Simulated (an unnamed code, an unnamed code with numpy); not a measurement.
# Carriers in AlGaN2 ([0001] superlattice of 4 + 4 bilayers, cell built by hand), part 2 of 2

Wanted: the gap, valleys, effective masses and constant-relaxation-time transport of AlGaN2 ([0001] superlattice of 4 + 4 bilayers, cell built by hand).

unnamed code; DFT r2SCAN, scalar-relativistic, plane waves, PAW; PAW set soft_1.

So far, gap on the ground-state mesh (eV): step 2 (a first look on a coarse mesh) 3.06; step 3 (rough relaxation) 2.92; step 4 (relaxing the structure) 2.92; step 5 (tight relaxation) 2.92. The relaxed cell has a = 3.145, c = 20.342 Å (conventional setting).

The structure was built from a prototype and need not be the compound's stable phase.

## (7) Effective masses

The curvature is taken from levels at small steps around each extremum, in 13 directions and at two step lengths.

Contents of input.yaml:

```yaml
crystal:
  lattice:
    - [3.1446285587, 0.0, 0.0]
    - [-1.5723142793, 2.7233282173, 0.0]
    - [0.0, 0.0, 20.3419230139]
  atoms:
    - { symbol: Ga, position: [0.3333333333, 0.6666666667, -0.0049609465] }
    - { symbol: Ga, position: [0.6666666667, 0.3333333333, 0.1230406039] }
    - { symbol: Ga, position: [0.3333333333, 0.6666666667, 0.2510937023] }
    - { symbol: Ga, position: [0.6666666667, 0.3333333333, 0.3792961569] }
    - { symbol: Al, position: [0.3333333333, 0.6666666667, 0.5041218766] }
    - { symbol: Al, position: [0.6666666667, 0.3333333333, 0.626028776] }
    - { symbol: Al, position: [0.3333333333, 0.6666666667, 0.7478658018] }
    - { symbol: Al, position: [0.6666666667, 0.3333333333, 0.8696074036] }
    - { symbol: "N", position: [0.3333333333, 0.6666666667, 0.0912683108] }
    - { symbol: "N", position: [0.6666666667, 0.3333333333, 0.2193188933] }
    - { symbol: "N", position: [0.3333333333, 0.6666666667, 0.3473643688] }
    - { symbol: "N", position: [0.6666666667, 0.3333333333, 0.475876035] }
    - { symbol: "N", position: [0.3333333333, 0.6666666667, 0.5972727672] }
    - { symbol: "N", position: [0.6666666667, 0.3333333333, 0.7191170536] }
    - { symbol: "N", position: [0.3333333333, 0.6666666667, 0.8409615696] }
    - { symbol: "N", position: [0.6666666667, 0.3333333333, 0.9627276271] }
kpoints:
  mp_grid: { grid: [9, 9, 1] }
hamiltonian:
  xc: r2scan
  pseudopotentials: { kind: paw, paw: { folder: soft_1 } }
scf:
  occupations: { method: gaussian, width: 0.01 }
  n_extra_bands: 22
output:
  eigenvalues: true
  eigenstates:
    kpoints:
      - [0.0, 0.0, 0.0]
      - [0.004003865, -0.002001933, 0.0]
      - [0.0, 0.003467449, 0.0]
      - [0.0, 0.0, 0.025900141]
      - [0.00283116, 0.001036277, 0.0]
      - [0.00283116, -0.003867437, 0.0]
      - [0.00283116, -0.00141558, 0.018314165]
      - [0.00283116, -0.00141558, -0.018314165]
      [... 98 more points cut here ...]
basis:
  ecutwfc: 600.0
checkpoint:
  read: start.run
  write: ck
  compress: false
  write_wavefunctions: false
  write_every: 100000
```

On the command line:

```bash
$ dft run input.yaml --threads 4 --pin off --max-ram 10240MiB --backend cpu --events-out ev --progress --plain --runs-dir out
```

Run time: 2.4 min. Hardware: 4 threads of Intel Xeon at 2.50GHz (Skylake/Cascade Lake), shared host; peak memory 1.9 GiB.

This step gave:

| Quantity | Value |
| --- | --- |
| gap | 2.925 eV |
| least direct gap at the extrema | 2.925 eV |

Principal masses from central differences at 0.008 and 0.03 1/Å; none where several bands meet, where no mass tensor could be fitted or where the gap at the point is too small for a parabola. Band extrema:

```
      band  point  k1  k2  k3  valleys in the zone  degeneracy  E - E_VBM (eV)  direct gap there (eV)  m1 (m_e)  m2 (m_e)  m3 (m_e)  DOS mass of one valley (m_e)  conductivity mass (m_e)  non-parabolicity (1/eV)
conduction      Γ   0   0   0                    1           1           2.925                  2.925     0.254     0.254     0.419                           0.3                    0.293                        -
   valence      Γ   0   0   0                    1           2               0                  2.925         -         -         -                             -                        -                        -
```

Cartesian directions of the cell. Directional masses, by row:

| band | point | branch from the edge | offset from the edge (eV) | m along 100 (m_e) | m along 010 (m_e) | m along 001 (m_e) | m along 110 (m_e) | m along 101 (m_e) | m along 011 (m_e) | m along 111 (m_e) |
| --- | --- | --- | --- | --- | --- | --- | --- | --- | --- | --- |
| conduction | Γ | 1 | 0 | 0.254 | 0.254 | 0.42 | 0.254 | 0.317 | 0.317 | 0.293 |
| valence | Γ | 1 | 0 | 1.77 | 1.78 | - | 1.77 | 3.53 | 3.54 | 2.65 |
| valence | Γ | 2 | 0 | 0.27 | 0.27 | - | 0.27 | 0.54 | 0.541 | 0.405 |

The band alignment (eV, zero at the valence-band maximum):

```csv
,energy (eV)
conduction Γ,2.92
valence Γ,0.00
valence Γ,0.00
```

The refined gap is 2.925 eV, within a few meV of the value on the ground-state mesh.

## (8) Boltzmann transport at constant relaxation time

Boltzmann transport with one relaxation time: doping only moves the chemical potential, and τ drops out of the Seebeck and Hall coefficients.

This step: DFT r2SCAN, scalar-relativistic, plane waves, PAW; PAW set soft_1 (unnamed code with numpy post-processing).

Numbers from this step:

| Item | Value |
| --- | --- |
| hole density-of-states mass at 300 K | 2.64 m_e, all valleys |
| electron density-of-states mass at 300 K | 0.312 m_e, all valleys; rough where light |
| gap used | 2.925 eV |

Rigid bands, constant relaxation time; rows that the mesh does not resolve are left out; y agrees with x. Transport, by row, the first 40 of 44 rows:

```csv
T (K),"doping (cm^-3, + holes)",mu - E_VBM (eV),S x (uV/K),S z (uV/K),sigma/tau x (1/(Ω m s)),sigma/tau z (1/(Ω m s)),kappa_e/tau x (W/(m K s)),kappa_e/tau z (W/(m K s)),S² sigma/tau x (W/(m K² s)),S² sigma/tau z (W/(m K² s)),"R_H, B along z (cm³/C)",Lorenz number (1e-8 V²/K²),conductivity mass (m_e),minority/majority carriers,mean S with tau ~ 1/DOS (uV/K)
300,-1.00e21,4.06,-5.9,-23.3,4.90e19,7.82e18,3.70e14,4.84e13,1.69e9,4.23e9,-0.0064,2.48,0.8,6.70e-70,6.5
300,-3.00e20,3.426,-14,15.4,2.21e19,4.98e17,1.61e14,3.66e12,4.36e9,1.18e8,-0.0209,2.44,0.568,9.90e-59,-9.6
300,-1.00e20,3.143,-40.9,9.7,9.06e18,8.13e17,6.11e13,5.70e12,1.52e10,76200000,-0.0623,2.25,0.446,1.70e-53,-33.4
300,-3.00e18,2.921,-261.8,-217,3.14e17,1.41e17,1.85e12,5.06e11,2.15e10,6.65e9,-2.08,1.82,0.33,3.10e-48,-201.1
300,-1.00e18,2.889,-352,-309.5,1.05e17,4.91e16,6.13e11,1.73e11,1.30e10,4.70e9,-6.24,1.8,0.326,3.20e-47,-289.6
300,-1.00e17,2.827,-548.4,-506.9,1.05e16,5.00e15,6.11e10,1.74e10,3.16e9,1.29e9,-62.4,1.79,0.324,3.40e-45,-485.2
300,1.00e17,0.1804,772.7,806.8,2.75e15,1.64e13,1.18e10,71900000,1.64e9,10700000,124,1.43,1.53,3.50e-45,768.3
300,1.00e18,0.1208,574.2,608.3,2.75e16,1.64e14,1.18e11,7.20e8,9.06e9,60600000,12.4,1.43,1.53,3.40e-47,569.9
300,3.00e18,0.0922,479.5,513.4,8.24e16,4.93e14,3.55e11,2.17e9,1.90e10,1.30e8,4.12,1.43,1.53,3.80e-48,475.1
300,1.00e19,0.0602,375.6,409,2.75e17,1.66e15,1.19e12,7.31e9,3.88e10,2.78e8,1.23,1.45,1.53,3.30e-49,371.1
300,3.00e19,0.0292,280.6,312.6,8.27e17,5.12e15,3.67e12,2.26e10,6.51e10,5.00e8,0.408,1.48,1.53,3.30e-50,275.6
300,1.00e20,-0.0115,176.4,202.7,2.77e18,1.87e16,1.33e13,8.39e10,8.62e10,7.69e8,0.119,1.6,1.52,2.10e-51,170
300,3.00e20,-0.0723,86.9,92.9,8.27e18,6.62e16,4.76e13,3.27e11,6.24e10,5.72e8,0.0369,1.92,1.53,6.60e-53,78.9
300,1.00e21,-0.2356,30.3,191.8,2.41e19,1.79e17,1.79e14,3.40e12,2.21e10,6.58e9,0.00785,2.48,1.75,3.60e-56,2.2
600,-3.00e20,3.424,-28.1,26.7,2.20e19,5.05e17,3.05e14,7.54e12,1.74e10,3.60e8,-0.0209,2.32,0.571,1.20e-29,-19.4
600,-1.00e20,3.139,-77.6,1.3,8.83e18,7.73e17,1.06e14,8.31e12,5.32e10,1320000,-0.0627,1.99,0.459,9.20e-27,-65
600,-3.00e19,2.999,-162.2,-81.8,2.85e18,5.62e17,3.02e13,3.63e12,7.50e10,3.76e9,-0.209,1.71,0.405,4.60e-25,-128.5
600,-1.00e19,2.92,-248.6,-173.5,9.74e17,2.54e17,1.00e13,1.34e12,6.02e10,7.65e9,-0.627,1.62,0.384,6.30e-24,-202.3
600,-3.00e18,2.85,-348.8,-276.4,2.95e17,8.50e16,3.00e12,4.17e11,3.59e10,6.50e9,-2.09,1.58,0.375,8.30e-23,-297.5
600,-1.00e18,2.791,-442.3,-370.8,9.87e16,2.93e16,1.00e12,1.41e11,1.93e10,4.02e9,-6.27,1.57,0.373,7.80e-22,-389.6
600,-1.00e17,2.67,-640.2,-569.1,9.88e15,2.97e15,1.00e11,1.41e10,4.05e9,9.62e8,-62.7,1.57,0.372,7.90e-20,-586.8
600,1.00e17,0.3964,829.5,900.8,2.70e15,2.16e13,2.39e10,5.41e8,1.86e9,17600000,112,1.48,1.56,8.00e-20,816.6
600,1.00e18,0.2772,631.1,702.4,2.70e16,2.16e14,2.39e11,5.42e9,1.08e10,1.07e8,11.2,1.48,1.56,7.90e-22,618.2
600,3.00e18,0.2202,536.4,607.8,8.12e16,6.50e14,7.19e11,1.63e10,2.33e10,2.40e8,3.72,1.49,1.56,8.80e-23,523.5
600,1.00e19,0.1571,432.6,504.4,2.70e17,2.18e15,2.41e12,5.48e10,5.06e10,5.53e8,1.12,1.49,1.56,7.80e-24,419.6
600,3.00e19,0.0978,337.9,410.7,8.11e17,6.60e15,7.31e12,1.69e11,9.26e10,1.11e9,0.37,1.51,1.56,8.20e-25,324.6
600,1.00e20,0.0266,234.3,311.5,2.69e18,2.28e16,2.55e13,6.21e11,1.48e11,2.22e9,0.109,1.59,1.56,6.20e-26,219.9
600,3.00e20,-0.0578,142.2,241.8,7.93e18,7.57e16,8.51e13,2.41e12,1.60e11,4.43e9,0.0341,1.81,1.59,4.10e-27,124.5
600,1.00e21,-0.2202,70.4,256.2,2.35e19,5.37e17,3.38e14,9.30e12,1.16e11,3.52e10,0.00784,2.4,1.78,5.30e-29,24.2
900,-3.00e20,3.42,-42.8,24,2.16e19,5.21e17,4.28e14,1.44e13,3.96e10,3.00e8,-0.021,2.21,0.579,7.90e-20,-29.1
900,-1.00e20,3.127,-106.6,-16.4,8.57e18,6.95e17,1.40e14,8.61e12,9.74e10,1.86e8,-0.063,1.8,0.474,1.00e-17,-90.5
900,-3.00e19,2.965,-199.7,-112.7,2.74e18,4.19e17,4.00e13,3.23e12,1.09e11,5.32e9,-0.21,1.57,0.43,2.80e-16,-170.3
900,-1.00e19,2.86,-290.7,-206.9,9.30e17,1.75e17,1.32e13,1.14e12,7.86e10,7.50e9,-0.63,1.5,0.415,3.20e-15,-254.1
900,-3.00e18,2.76,-393,-310.6,2.81e17,5.70e16,3.93e12,3.50e11,4.34e10,5.50e9,-2.1,1.47,0.41,3.90e-14,-353.5
900,-1.00e18,2.673,-487.3,-405.3,9.39e16,1.95e16,1.31e12,1.17e11,2.23e10,3.20e9,-6.29,1.47,0.408,3.60e-13,-446.8
900,-1.00e17,2.494,-685.5,-603.7,9.40e15,1.97e15,1.31e11,1.18e10,4.42e9,7.17e8,-62.9,1.46,0.407,3.60e-11,-644.6
900,1.00e17,0.6289,871.9,1042,2.58e15,3.71e13,3.89e10,1.42e9,1.96e9,40300000,103,1.69,1.62,3.60e-11,844.2
900,1.00e18,0.4502,673.5,843.3,2.58e16,3.72e14,3.89e11,1.42e10,1.17e10,2.64e8,10.3,1.69,1.62,3.60e-13,645.7
900,3.00e18,0.3648,578.8,748.7,7.75e16,1.12e15,1.17e12,4.27e10,2.60e10,6.26e8,3.42,1.69,1.62,4.00e-14,551
900,1.00e19,0.2706,475.2,645.4,2.58e17,3.74e15,3.91e12,1.43e11,5.83e10,1.56e9,1.02,1.7,1.63,3.60e-15,447.2
```

Mean of the diagonal. Seebeck coefficient against p-type doping:

| p-type doping (cm^-3) | 300 K (μV/K) | 600 K (μV/K) | 900 K (μV/K) |
| --- | --- | --- | --- |
| 1.0e17 | 784 | 853 | 928 |
| 1.0e18 | 586 | 655 | 730 |
| 3.0e18 | 491 | 560 | 636 |
| 1.0e19 | 387 | 456 | 532 |
| 3.0e19 | 291 | 362 | 438 |
| 1.0e20 | 185 | 260 | 336 |
| 3.0e20 | 88.9 | 175 | 248 |
| 1.0e21 | 84.1 | 132 | 162 |

The density of states has structure finer than the step of the table below, so its rows give means over 0.2 eV, whole bins alone (the curve runs from -1.5 to 4.42 eV). Peaks (eV: height): -0.60: 4.11.

Density of states against energy, zero at the valence-band maximum; means over each step:

```
energy (eV)  density of states (states/eV/cell)
       -1.4                                14.0
       -1.2                                9.17
       -1.0                                6.67
       -0.8                                4.08
       -0.6                                3.11
       -0.4                                2.13
       -0.2                               0.820
        0.0                               0.359
        0.2                                   0
        0.4                                   0
        0.6                                   0
        0.8                                   0
        1.0                                   0
        1.2                                   0
        1.4                                   0
        1.6                                   0
        1.8                                   0
        2.0                                   0
        2.2                                   0
        2.4                                   0
        2.6                                   0
        2.8                                   0
        3.0                              0.0637
        3.2                               0.117
        3.4                               0.133
        3.6                               0.155
        3.8                               0.181
        4.0                               0.277
        4.2                               0.387
```

Settings: bands on 18×18×2 points, 420 star functions (5 a point), sums on 96×96×11; no shift of the gap.

The thermal density-of-states mass of electrons, 0.31 mₑ, agrees with 0.3 mₑ from the curvature and the valley count.

## (9) What came out

```
gap                                                      : 2.925 eV, direct
valence-band maximum                                     : Γ
conduction-band minimum                                  : Γ
electron masses (mₑ)                                     : 0.254, 0.254, 0.419
hole masses along [100], from the top branch down (mₑ)   : 1.77, 0.27
hole masses along [001], from the top branch down (mₑ)   : 
Seebeck coefficient at 300 K, p-type 1e19 cm⁻³ (x, y, z) : 376, 376, 409 µV/K
```

**Reading.** AlGaN2 ([0001] superlattice of 4 + 4 bilayers, cell built by hand) has a direct gap of 2.92 eV at this level, from Γ to Γ, with conductivity masses of 0.29 mₑ (from the curvature) for electrons and 1.5 mₑ (thermal average) for holes. The conduction valley is anisotropic: its heaviest mass is 1.6 times its lightest. The valence top is 2-fold degenerate, so holes have several branches whose masses depend on direction. At 1e20 cm⁻³ and 300 K the power factor over τ is larger for holes, by a factor of 5.7; equal relaxation times are assumed, which favours heavy bands. Between 1e17 and 1e18 cm⁻³ the Seebeck coefficient of holes falls by 198 µV/K, the (k/e) ln 10 = 198 µV/K a decade of a non-degenerate gas. At 300 K and 1e18 cm⁻³ the holes give a Lorenz number of 1.43e-8 V²/K², against 1.86e-8 for one parabolic band: bands that are flat along one direction or narrow against kT pull it down (1.49e-8 in two dimensions). Semilocal functionals usually give gaps that are too small, and light masses that are too light along with them. Spin–orbit coupling is left out, which can shift and split bands of the heavier elements. The PAW files were made for PBE, whichever functional acts on the valence electrons. The cell was built by hand with ideal stacking and relaxed free-standing, without a substrate.

[Launcher and loader lines and one remark on files are left out of these logs.]

[Logs are printed without paths, hosts, clocks, repeated set-up lines and the standing remarks that a program may print on its own settings, such as how far it seeks lower states.]

[Hosts, paths, dates, database ids (printed as entryN), source tags and the programs' standing remarks are cut or masked in the printed files.]
